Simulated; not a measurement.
# One crystal, many levels of theory: AlAs (honeycomb monolayer), part 2 of 2

Wanted: a ladder of band gaps for AlAs (honeycomb monolayer), cheapest first.

Density functionals, hybrids and G0W0, plane waves, PAW. Known limits of the many-body steps: not at the basis limit; coarse mesh for a sheet; no spin-orbit coupling.

So far. Step 5 (HSE06 on the 3×3×1 mesh): The gap stands +0.84 eV against PBE. Step 6 (PBE0 on the 3×3×1 mesh): The gap stands +1.55 eV against PBE.

In doubt: masses and optical values from hybrid runs of this build are listed as unsure (step 8), which bears on the screening that GW takes from such a start.

### 7. G0W0@PBE, 6×6×1 mesh, 666 empty bands, screening to 90 eV, PAW set soft_1 files

G0W0 replaces the xc potential by the self-energy, built once from these orbitals. Only a window of levels is corrected, while the sums run over the empty bands that the input names. This step takes PAW set soft_1 files.

This step: G0W0 on PBE, plane waves, PAW; PAW set soft_1.

The input, input.yaml:

```yaml
crystal:
  lattice:
    - [4.0571401681, 0.0, 0.0]
    - [-2.0285700841, 3.5135864523, 0.0]
    - [0.0, 0.0, 24.1]
  atoms:
    - { symbol: Al, position: [0.3333333333, 0.6666666667, 0.4909460612] }
    - { symbol: As, position: [0.6666666667, 0.3333333333, 0.5090539388] }
  periodic: [true, true, false]
kpoints:
  mp_grid: { grid: [6, 6, 1] }
hamiltonian:
  xc: pbe
  pseudopotentials: { kind: paw, paw: { folder: soft_1 } }
scf:
  occupations: { method: fixed }
  convergence: { dr2_threshold: 1.0e-10 }
gw:
  n_empty_bands: 666
  ecut_chi: 90.0
  qp_bands: [v2, c2]
  qp_kpoints: band_edges
  screening: { model: contour_deformation }
```

Command:

```
$ dft run input.yaml --threads 8 --pin off --max-ram 17510MiB --backend cpu --events-out ev --progress --plain --runs-dir out
```

Numbers of over 12 decimals in the logs are rounded to 6 here.

Output:

```text
[...]
Crystal: 2 atoms, lattice volume = 343.548 Å³
Basis set: ecut = 420 eV, 6681 PW (Γ)
Bands: 13, of which v1, the nominal top of the filled ones, is band 9 counted from 1 (8 counted from 0)
Symmetry: 6 space group operations
[...]
k-points: 7 of 36 (time reversal used)
[...]
1    11     -1.3187    -4.3035    -3.0129    -7.7193  0.7462    -0.9086    -0.9158  root
[...]
6     8     -8.3967   -14.9149     2.3562   -11.7290  0.6491    -9.2645    -9.2264  root
     6     9     -5.1917   -13.8442     1.0988   -11.8986  0.7089    -6.0688    -6.0384  root
     6    10     -3.0314    -5.2331    -3.2337    -8.8691  0.7194    -2.6229    -2.6291  root
     6    11     -0.1576    -3.2157    -3.3433    -6.8727  0.7256     0.1478     0.1561  root
[key lines of the parts left out:]
SCF converged after 10 iterations
Free energy (F): -5393.609371 eV
Fermi energy:    -5.191671 eV
```

Elapsed: 4.6 min, on 8 threads of Arm Neoverse V1, shared host; peak memory 12 GiB; 35 min of CPU time.

This step gave:

```yaml
bands_summed: 675
plane_waves_in_the_screening_matrix: 679
g0w0_gap_on_the_mesh: 3.178 eV
k_of_the_valence_top: 0.3333, 0.3333, 0
k_of_the_conduction_bottom: 0, 0, 0
starting_gap_on_the_mesh: 1.698 eV
least_direct_g0w0_gap_on_the_computed_points: 3.409 eV
```

The gap on the mesh goes from 1.70 eV to 3.18 eV, a correction of +1.48 eV. Between the two edge states, bare exchange in place of the xc potential would open the gap by 5.77 eV, and correlation takes back 4.29 eV.

### 8. G0W0@HSE06, 6×6×1 mesh, 309 empty bands, screening to 54 eV, PAW set soft_1 files

One-shot GW remembers its start. Another functional's orbitals and levels show by how much. Bands and cutoff are not those of the step before, so part of the change comes from them.

This step: G0W0 on HSE06, plane waves, PAW; PAW set soft_1.

input.yaml, the sections that differ from step 7:

```yaml
hamiltonian:
  xc: hse06
  pseudopotentials: { kind: paw, paw: { folder: soft_1 } }
scf:
  occupations: { method: fixed }
gw:
  n_empty_bands: 309
  ecut_chi: 54.0
  qp_bands: [v2, c2]
  qp_kpoints: band_edges
  screening: { model: contour_deformation }
# crystal, kpoints: as in step 7
```

Output:

```text
[...]
Crystal: 2 atoms, lattice volume = 343.548 Å³
Basis set: ecut = 420 eV, 6681 PW (Γ)
Bands: 13, of which v1, the nominal top of the filled ones, is band 9 counted from 1 (8 counted from 0)
Symmetry: 6 space group operations
[...]
k-points: 7 of 36 (time reversal used)
[...]
1    10     -2.1616    -6.1490    -2.8206    -9.5528  0.7796    -1.5697    -1.5785  root
     1    11     -1.0555    -4.0815    -2.5338    -7.0682  0.8020    -0.5974    -0.6025  root
[...]
6     8     -9.1101   -14.9694     2.0871   -12.4873  0.7071    -9.5122    -9.5050  root
     6     9     -5.6135   -13.8584     1.0825   -12.2786  0.7557    -6.1169    -6.1108  root
     6    10     -2.7620    -4.9564    -2.9312    -8.3421  0.7650    -2.3024    -2.3076  root
     6    11      0.1096    -3.0395    -2.9557    -6.3492  0.7744     0.4689     0.4635  root
[key lines of the parts left out:]
Free energy (F): -5395.227671 eV
Fermi energy:    -5.613547 eV
```

The job ended after 2.9 min (8 threads; peak memory 2.1 GiB; 21 min of CPU time).

This step gave:

```
bands summed                                 : 318
plane waves in the screening matrix          : 335
G0W0 gap on the mesh                         : 3.700 eV
k of the valence top                         : 0.3333, 0.3333, 0
k of the conduction bottom                   : 0, 0, 0
starting gap on the mesh                     : 2.513 eV
least direct G0W0 gap on the computed points : 3.803 eV
```

Against the run with 6×6×1 mesh, 666 empty bands, screening to 90 eV, PAW set soft_1 files on PBE, the gap moves by +0.52 eV, while the start moved by +0.81 eV.

### 9. The ladder

Times are wall times on 8 threads of Arm Neoverse V1, shared host, good to a factor of about two. G0W0 rows are gaps on the mesh, lowered by the amount that the mesh misses the start's edges, a rough step that assumes the same correction there, and left as they are where G0W0 moved an edge. Each GW time includes its own self-consistent start, and the row with a band path holds that path's cost.

```csv
level,mesh,"empty bands, cutoff",gap (eV),least direct gap (eV),time
PBE,6×6×1,-,1.70,2.16,1.7 s
PBE+SOC,6×6×1,-,1.70,2.15,8.8 s
r2SCAN,6×6×1,-,2.25,2.48,2.6 s
HSE06,3×3×1,-,2.54,2.83,8.3 s
PBE0,3×3×1,-,3.25,3.53,8.6 s
G0W0@PBE,6×6×1,"666, 90 eV",3.18,-,4.6 min
G0W0@HSE06,6×6×1,"309, 54 eV",3.70,-,2.9 min
```

### 10. Summary of results

| Item | Value |
| --- | --- |
| PBE | 1.70 eV |
| PBE+SOC | 1.70 eV |
| r2SCAN | 2.25 eV |
| HSE06 | 2.54 eV |
| PBE0 | 3.25 eV |
| G0W0@PBE | 3.18 eV (675 bands) |
| G0W0@HSE06 | 3.70 eV (318 bands) |
| how G0W0 is read | gap on the mesh, lowered by the amount that the mesh misses the start's edges, a rough step that assumes the same correction there |
| known limits | not at the basis limit; coarse mesh for a sheet; no spin-orbit coupling |

The lowest rung within 0.25 eV of G0W0@PBE is PBE0 (3.25 eV), though that yardstick moves with the start of G0W0. Of the functionals, PBE0 lies nearest G0W0@PBE (+0.07 eV), at 0.031 times its time. The G0W0 values span 0.52 eV over their starting points, which themselves span 0.81 eV; the highest and lowest are at different counts of bands, so the spread is not like for like. PBE0 lies 0.71 eV above HSE06, from the long-range exchange that HSE06 screens away. Spin-orbit coupling changes the PBE gap by +0.0004 eV; only rows marked SOC hold it. The G0W0 rows differ in bands and cutoff, so their differences hold a basis part of either sign. Bands and cutoff are finite, so the gap is not at the basis limit. The miss can reach some tenths of an eV and take either sign; the mesh is an error of its own. The mesh in the plane is coarse for a sheet; gap and any exciton binding can still move on denser ones.

[Paths, hosts, dates, memory and timing lines, banners, echoed tables and standing remarks are left out of the program output.]

[Logs are printed without paths, hosts, clocks, repeated set-up lines and the standing remarks that a program may print on its own settings, such as how far it seeks lower states.]

[Runs of the session that timed out or met a known fault of the program may be left out.]

[Cells called generated may have been cut or substituted from an entry of the Crystallography Open Database or the Materials Project.]

[Hosts, paths, dates, database ids (printed as entryN), source tags and the programs' standing remarks are cut or masked in the printed files.]
